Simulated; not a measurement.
# The valence band of BaHoFe2O5 as photoemission sees it, part 4 of 6

What would valence photoemission of BaHoFe2O5 look like, and what sets its shape?

DFT, PBE, plane-wave PAW, default files, scalar-relativistic (the session's first sound run).

So far, absolute magnetization (μB): step 2 (self-consistent run, DOS and bands, PBE) 12.1; step 3 (with spin–orbit coupling, PBE spin-orbit) 11.9.

In doubt: a part-filled 4f shell, where there is one, can sit in one of many states, so energies may not be the lowest and differences between runs may mislead; derivatives with an open 4f shell can jump between states, which bears on forces and vibrations.

### Step 4. Antiparallel moments

This step: DFT, PBE+U, plane-wave PAW, default files, scalar-relativistic.

The spectrum can hang on the magnetic order, so an antiparallel start is tried.

Input file input.yaml:

```yaml
crystal:
  lattice:
    - [3.925658, 0.0, 0.0]
    - [0.0, 3.925658, 0.0]
    - [0.0, 0.0, 7.56186]
  atoms:
    - { symbol: Ho, position: [0.0, 0.0, 0.5], spin: 4.0 }
    - { symbol: Ba, position: [0.0, 0.0, 0.0] }
    - { symbol: Fe, position: [0.5, 0.5, 0.73579], spin: -3.0 }
    - { symbol: Fe, position: [0.5, 0.5, 0.26421], spin: 3.0 }
    - { symbol: O, position: [0.0, 0.5, 0.6857] }
    - { symbol: O, position: [0.0, 0.5, 0.3143] }
    - { symbol: O, position: [0.5, 0.0, 0.6857] }
    - { symbol: O, position: [0.5, 0.0, 0.3143] }
    - { symbol: O, position: [0.5, 0.5, 0.0] }
magnetization:
  spin_polarized: true
kpoints:
  mp_grid: { grid: [6, 6, 4] }
  band_path:
    path:
      - [[0.0, 0.0, 0.0], [0.0, 0.5, 0.0], [0.5, 0.5, 0.0], [0.0, 0.0, 0.0], [0.0, 0.0, 0.5], [0.0, 0.5, 0.5], [0.5, 0.5, 0.5], [0.0, 0.0, 0.5]]
      - [[0.0, 0.5, 0.0], [0.0, 0.5, 0.5]]
      - [[0.5, 0.5, 0.0], [0.5, 0.5, 0.5]]
    npoints: 10
scf:
  occupations: { method: fermi_dirac, width: 0.02 }
  n_extra_bands: 22
hamiltonian:
  xc: pbe
  pseudopotentials: { kind: paw }
  hubbard: [{ species: Fe, l: d, u_eff: 5.3 }, { species: Ho, l: f, u_eff: 6 }]
output:
  forces: true
  stress: true
  dos:
    projected: true
    de: 0.05
    e_range: [-30, 12]
    nscf_kmesh: { grid: [10, 10, 6] }
  fatbands: true
```

Run with:

```
> dft run input.yaml --threads 4 --pin off --max-ram 8192MiB --backend cpu --events-out ev --progress --plain --runs-dir out
```

Numbers of over 12 decimals in the logs are rounded to 6 here.

Log:

```text
[...]
Ba: projections on atomic orbitals take those of the free atom [Kr 4d10] 5s2 5p6 6s2, of charge +0.00 (hamiltonian.pseudopotentials.projection_atoms); the dataset's partial waves leave at most 9.7e-6 of an orbital's norm unspanned inside its sphere
Fe: projections on atomic orbitals take those of the free atom [Ne] 3s2 3p6 3d6 4s2, of charge +0.00 (hamiltonian.pseudopotentials.projection_atoms); the dataset's partial waves leave at most 1.1e-6 of an orbital's norm unspanned inside its sphere
O: projections on atomic orbitals take those of the free atom [He] 2s2 2p4, of charge +0.00 (hamiltonian.pseudopotentials.projection_atoms); the dataset's partial waves leave at most 1.9e-8 of an orbital's norm unspanned inside its sphere
[...]
Crystal: 9 atoms, lattice volume = 116.534 Å³
Basis set: ecut = 420 eV, 2305 PW (Γ), exchange–correlation on 54×54×108 points (8 copies of the dense FFT grid, shifted against one another)
Bands: 69, of which v1, the nominal top of the filled ones, is band 47 counted from 1 (46 counted from 0)
Symmetry: 8 space group operations
[...]
k-points: 30 of 144 (time reversal used)
[...]
Starting moments: Σ|m| = 10 μB on 3 of 9 sites
[...]
SCF iter   1: F=—  HF=-29062.882892 eV  |F-HF|=—  |Δ(HF+E_count)|=         —  Δρ=7.62e-2 (↑7.62e-2 ↓7.07e-2)  dr2=1.00e1  dr2_m=3.54e0  M=3.288 μB ∫|m|=11.487 μB  β_m=0.30  ethr=3.10e-3  ⟨swp⟩=6.3  Hψ=18836  notcnv=0  defer=423
[...]
SCF iter  52: F=-29068.895058 eV  HF=-29068.895058 eV  |F-HF|=2.80e-10  |Δ(HF+E_count)|=   4.39e-9  Δρ=1.94e-7 (↑1.66e-7 ↓1.94e-7)  dr2=3.10e-10  dr2_m=7.82e-12  M=5.000 μB ∫|m|=12.310 μB  ethr=1.60e-11  ⟨swp⟩=3.0  Hψ=12545  notcnv=0
SCF 1 converged in 52 iterations: F = -29068.895058 eV  dr2 = 3.10e-10
[...]
Symmetry: 2 space group operations
k-points: 56 of 144 (time reversal used)
[...]
Starting moments: Σ|m| = 10 μB on 3 of 9 sites; this step starts from the density that it was given
iter 1 solved again at ethr=4.61e-11 eV; its pass at ethr=1.08e-6 eV (dr2=4.29e-8 eV) is discarded
[...]
SCF iter   8: F=-29069.026584 eV  HF=-29069.026584 eV  |F-HF|=1.16e-8  |Δ(HF+E_count)|=  1.46e-11  Δρ=2.36e-6 (↑1.95e-6 ↓2.36e-6)  dr2=1.14e-8  dr2_m=8.02e-10  M=5.000 μB ∫|m|=12.346 μB  ethr=1.23e-11  ⟨swp⟩=2.3  Hψ=27050  notcnv=0
SCF 2 converged in 8 iterations: F = -29069.026584 eV  dr2 = 1.14e-8
[...]
SCF iter   2: F=-29069.026584 eV  HF=-29069.026584 eV  |F-HF|=1.54e-9  |Δ(HF+E_count)|=   2.64e-9  Δρ=1.16e-6 (↑1.03e-6 ↓1.16e-6)  dr2=2.48e-9  dr2_m=4.71e-10  M=5.000 μB ∫|m|=12.346 μB  ethr=1.23e-11  ⟨swp⟩=10.9  Hψ=34569  notcnv=0
SCF 3 converged in 2 iterations: F = -29069.026584 eV  dr2 = 2.48e-9
Symmetry: 1 space group operations
k-points: 76 of 144 (time reversal used)
[...]
SCF iter  10: F=-29069.088948 eV  HF=-29069.088948 eV  |F-HF|=4.02e-9  |Δ(HF+E_count)|=  1.46e-11  Δρ=1.74e-6 (↑1.30e-6 ↓1.74e-6)  dr2=5.63e-9  dr2_m=8.96e-10  M=5.000 μB ∫|m|=12.350 μB  ethr=6.05e-12  ⟨swp⟩=2.2  Hψ=37395  notcnv=0
SCF 4 converged in 10 iterations: F = -29069.088948 eV  dr2 = 5.63e-9
[...]
SCF iter   2: F=-29069.088948 eV  HF=-29069.088948 eV  |F-HF|=1.32e-9  |Δ(HF+E_count)|=  5.82e-10  Δρ=1.13e-6 (↑8.68e-7 ↓1.13e-6)  dr2=2.48e-9  dr2_m=5.65e-10  M=5.000 μB ∫|m|=12.350 μB  ethr=6.05e-12  ⟨swp⟩=10.2  Hψ=46512  notcnv=0
SCF 5 converged in 2 iterations: F = -29069.088948 eV  dr2 = 2.48e-9
[...]
SCF iter   3: F=-29069.088948 eV  HF=-29069.088948 eV  |F-HF|=3.02e-8  |Δ(HF+E_count)|=   7.47e-6  Δρ=3.21e-6 (↑1.79e-6 ↓3.21e-6)  dr2=3.09e-8  dr2_m=1.16e-9  M=5.000 μB ∫|m|=12.351 μB  ethr=1.08e-10  ⟨swp⟩=2.6  Hψ=31488  notcnv=0
an SCF along what the orbitals of the run's state read of its open shells (or to have them read: on a GPU, or by another smearing), with 7 of the crystal's symmetry operations given up (76 k-points in place of 30), reached no lower state that the run goes on to. This is no proof of a minimum
Symmetry: 4 space group operations
k-points: 39 of 144 (time reversal used)
[...]
SCF iter   4: F=-29068.952425 eV  HF=-29068.952425 eV  |F-HF|=1.22e-8  |Δ(HF+E_count)|=   6.76e-7  Δρ=2.38e-6 (↑1.86e-6 ↓2.38e-6)  dr2=1.52e-8  dr2_m=8.90e-10  M=5.000 μB ∫|m|=12.320 μB  ethr=1.08e-10  ⟨swp⟩=3.0  Hψ=16296  notcnv=0
SCF 6 converged in 4 iterations: F = -29068.952425 eV  dr2 = 1.52e-8
an SCF from an earlier converged SCF that another search, or another magnetic order, replaced, along what its orbitals showed of its open shells (or to have them read), with 4 of the crystal's symmetry operations given up (39 k-points in place of 30), reached no lower state that the run goes on to. This is no proof of a minimum
[...]
SCF converged after 2 iterations
Stability not told: the SCF's own minimisation came to no verdict on its close; the lowest value that the minimisation read is 8.9e-3 (residual 6.7e-3): no lower mode is shown, and none is ruled out
Magnetization: 5.0000 μB (49.0000 up, 44.0000 down)
Absolute magnetization: 12.3495 μB (∫|ρ↑−ρ↓|, with the PAW one-centre terms)
[...]
Per-site moments (μB) at R_I (Å): [(3.946345, 0.995534), (-0.00195509, 1.145042), (-3.164552, 0.824142), (3.719933, 0.824142), (0.000186958, 0.824605), (0.169058, 0.824605), (-0.000133742, 0.824605), (0.169031, 0.824605), (0.136674, 0.824142)]
Free energy (F): -29069.088948 eV
[...]
Internal energy: -29069.087987 eV  (E = F + TS)
E sigma→0 (E₀):  -29069.088468 eV
Entropy (-TS):   -0.000961 eV (-0.107 meV/atom)
Fermi energy:    12.862940 eV
[...]
--- Forces (eV/Å), atoms counted from 1 ---
  atom   1  Ho     0.00000050    -0.00000069     0.61689176
  atom   2  Ba    -0.00000031     0.00000021    -0.45737027
  atom   3  Fe     0.00000184     0.00000016    -0.72798240
  atom   4  Fe    -0.00000009     0.00000015    -0.71133851
  atom   5  O     -0.00000095    -0.00000011    -0.04815322
  atom   6  O     -0.00000003    -0.00000004     0.07405137
  atom   7  O      0.00000017     0.00000068    -0.04851220
  atom   8  O      0.00000001    -0.00000003     0.07415072
  atom   9  O     -0.00000061     0.00000063     1.22823474
  max |Σ_I F_I| component: 2.80e-5 eV/Å
--- Stress (GPa, compression-positive) ---
        5.688700       1.193475      -0.000003
        1.193505       5.670193       0.000003
       -0.000002       0.000002       3.955279
  P = ⅓ Tr σ = 5.1047 GPa (51.047 kbar)
--- Band table (eV; the first three rows and the last of 152) ---
  k-point 0 ↑: bands = [... 43 lower, 10.4061, 10.5395, 10.6563, 10.7548, 10.7676, 11.9190, 14.7714, 15.3210, ... 18 higher]
  k-point 1 ↑: bands = [... 43 lower, 10.4626, 10.4802, 10.5539, 10.5928, 10.7325, 11.9220, 15.0472, 15.4221, ... 18 higher]
  k-point 2 ↑: bands = [... 43 lower, 10.1285, 10.4485, 10.5238, 10.6236, 10.6866, 11.9250, 15.3550, 15.4564, ... 18 higher]
  k-point 75 ↓: bands = [... 43 lower, 12.0851, 13.8420, 14.8239, 14.9182, 14.9545, 14.9622, 15.0564, 15.0867, ... 18 higher]
Occupation matrices written to <dir>
```

The job ended after 21 min (4 threads of Arm Neoverse V1, shared host; peak memory 3.5 GiB; 82 min of CPU time).

Numbers from this step:

- free energy: -29069.0889 eV
- energy at zero smearing: -29069.0885 eV
- smearing term TS: 9.61e-4 eV
- Fermi energy: 12.86 eV
- magnetization: 5.000 μB
- absolute magnetization: 12.35 μB
- symmetry operations: 1
- pressure: 5.105 GPa
- share of occupied states in no projected shell: 0.0086 of the occupied states in the window
- DOS at the Fermi level: 0.9711 states/eV/cell

Electronic bands along the path, in eV, zero at the Fermi level; # counts the bands kept:

```
    point  up #27  up #28  up #29  up #30  down #24  down #25  down #26  down #27
        Γ   -2.13   -2.12   -0.97    1.88     -1.73      0.55      1.02      1.67
  halfway   -2.34   -2.12   -1.10    2.67     -1.47      0.56      1.50      1.58
        X   -2.54   -2.35   -0.97    3.11     -1.78      0.58      1.86      1.87
  halfway   -2.22   -1.28   -0.96    2.51      0.01      0.27      1.80      1.96
        M   -1.57   -0.83   -0.34    1.98      0.01      0.95      1.94      2.02
  halfway   -2.19   -1.49   -1.05    2.56     -0.28      0.36      1.58      1.73
        Γ   -2.13   -2.12   -0.97    1.88     -1.73      0.55      1.02      1.67
  halfway   -2.29   -2.15   -0.97    2.16     -1.72      0.51      1.02      1.66
        Z   -2.26   -2.20   -0.96    2.47     -1.70      0.46      1.02      1.65
  halfway   -2.38   -2.21   -1.15    2.76     -1.43      0.28      1.50      1.58
        R   -2.46   -2.27   -1.03    3.00     -1.70      0.18      1.86      1.87
  halfway   -2.22   -1.30   -0.99    2.27     -0.43      0.06      1.78      1.96
        A   -1.58   -0.85   -0.34    1.80     -0.80      0.95      1.94      2.03
  halfway   -2.16   -1.64   -1.05    2.39     -0.32     -0.12      1.56      1.72
        Z   -2.26   -2.20   -0.96    2.47     -1.70      0.46      1.02      1.65
jump to X   -2.54   -2.35   -0.97    3.11     -1.78      0.58      1.86      1.87
  halfway   -2.39   -2.39   -1.00    3.05     -1.75      0.39      1.86      1.87
        R   -2.46   -2.27   -1.03    3.00     -1.70      0.18      1.86      1.87
jump to M   -1.57   -0.83   -0.34    1.98      0.01      0.95      1.94      2.02
  halfway   -1.57   -0.84   -0.34    1.88     -0.39      0.95      1.94      2.02
        A   -1.58   -0.85   -0.34    1.80     -0.80      0.95      1.94      2.03
```

Of the projections kept (Ho s, Ho d, Ho f, Ba s, Ba p, Fe s, Fe d, O s, O p, not projected), the largest for each band there; the rest of the weight can lie on other orbitals:

```
point    up #27     up #28     up #29     up #30   down #24   down #25   down #26   down #27
    Γ  O p 0.84   O p 0.94   O p 0.51  Fe s 0.23   O p 0.78  Fe d 0.54  Fe d 0.94  Fe d 0.86
    X  O p 0.85   O p 0.80  Fe d 0.57  Fe d 0.66   O p 0.49  Fe d 0.55  Fe d 0.73  Fe d 0.85
    M  O p 0.97  Fe d 0.57   O p 0.83  Ho d 0.48  Fe d 0.55   O p 0.74  Fe d 0.52  Ho f 0.49
    Γ  O p 0.84   O p 0.94   O p 0.51  Fe s 0.23   O p 0.78  Fe d 0.54  Fe d 0.94  Fe d 0.86
    Z  O p 0.95   O p 0.95   O p 0.51  Fe d 0.54   O p 0.79  Fe d 0.65  Fe d 0.94  Fe d 0.86
    R  O p 0.78   O p 0.92  Fe d 0.59  Fe d 0.65   O p 0.45  Fe d 0.58  Fe d 0.86  Fe d 0.71
```

This run's widths, added to any smearing of the DOS itself: Gaussian 0.6 eV, Lorentzian 0.2 eV plus 0.08 an eV of depth. The intensity by binding energy, zero at the Fermi level; values in % of the maximum within 13 eV:

```
binding energy (eV)  21.2 eV  100 eV  1486.7 eV  5950 eV  8047.8 eV
                  0     6.06    9.01       2.21     1.40       1.19
                  2     70.9    66.6       9.44     4.75       3.80
                  4     74.2    76.0       20.4     9.64       7.46
                  6     34.8    70.0       41.2     15.1       10.6
                  8     17.2    99.7       99.7     30.3       19.3
                 10     2.55    10.7       10.8     11.5       10.7
                 12        -    7.49       32.8     91.9       91.8
                 14        -    3.39       7.28     17.2       17.1
                 16        -    6.32       7.35     12.0       11.4
                 18        -    28.2       28.4     38.2       34.6
                 20        -    6.33       9.14     20.3       20.4
                 22        -    3.60       17.0     61.9       65.7
                 24        -    3.50       22.6     85.9       91.8
                 26        -    1.82       9.36     36.9       41.2
                 28        -    1.30       6.19     25.0       28.5
```

Maxima picked by a test of local sharpness, so broad peaks and shoulders can be missing; peaks within 0.45 eV of a curve's cut are left out. Valence peaks, by row:

```
photon energy (eV)  binding energy (eV)  height (% of the maximum within 13 eV)  main shell  its share (%)
              21.2                 2.55                                     100        O 2p          94.61
               100                17.95                                   28.28        O 2s          89.03
               100                 12.2                                   7.706       Ba 5p          35.27
               100                 7.95                                     100       Ho 4f          49.05
               100                  5.1                                    94.4       Ho 4f          35.78
               100                  2.5                                   87.14        O 2p          74.01
              1487                 23.2                                   25.52       Ho 5p          91.15
              1487                17.95                                   28.43        O 2s          85.57
              1487                12.25                                   35.36       Ba 5p          89.99
              1487                    8                                     100       Ho 4f          91.75
              1487                 5.25                                   73.66       Ho 4f          89.42
              5950                 26.8                                   40.65       Ba 5s          71.94
              5950                23.25                                   96.63       Ho 5p          94.95
              5950                   18                                   38.21        O 2s          72.68
              5950                12.25                                     100       Ba 5p          96.67
              5950                    8                                   30.37       Ho 4f          81.51
              5950                 5.25                                   24.36       Ho 4f          72.98
              8048                26.85                                    46.4       Ba 5s          74.75
              8048                23.25                                   102.9       Ho 5p          94.98
              8048                18.05                                   34.67        O 2s          68.81
              8048                12.25                                     100       Ba 5p          96.97
              8048                    8                                   19.35       Ho 4f          74.19
              8048                 5.25                                   16.19       Ho 4f          63.67
```

Spectra as before, but with a recipe of its own (widths, and in some runs the light), which changes peak heights and what is resolved: Gaussian 0.6 eV, Lorentzian 0.2 eV plus 0.08 times the binding energy, unpolarised light, analyser at 90°, Fermi edge at 300 K; some photon energies differ too.

The two runs compared:

```
                               quantity  this run  base run  difference
DOS at the Fermi level (states/eV/cell)    0.9711     7.457       -6.49
```

(Part 4 of 6 ends here.)

[Logs are printed without paths, hosts, clocks, repeated set-up lines and the standing remarks that a program may print on its own settings, such as how far it seeks lower states.]

[Hosts, paths, dates, database ids (printed as entryN), source tags and the programs' standing remarks are cut or masked in the printed files.]

[Maps of the electrostatic potential energy from the program leave out the sawtooth potential of an applied field or a dipole correction, so their vacuum need not be flat; work functions include it.]

[Peak lists hold at most the 14 tallest peaks of each spectrum; further lines can be left out.]
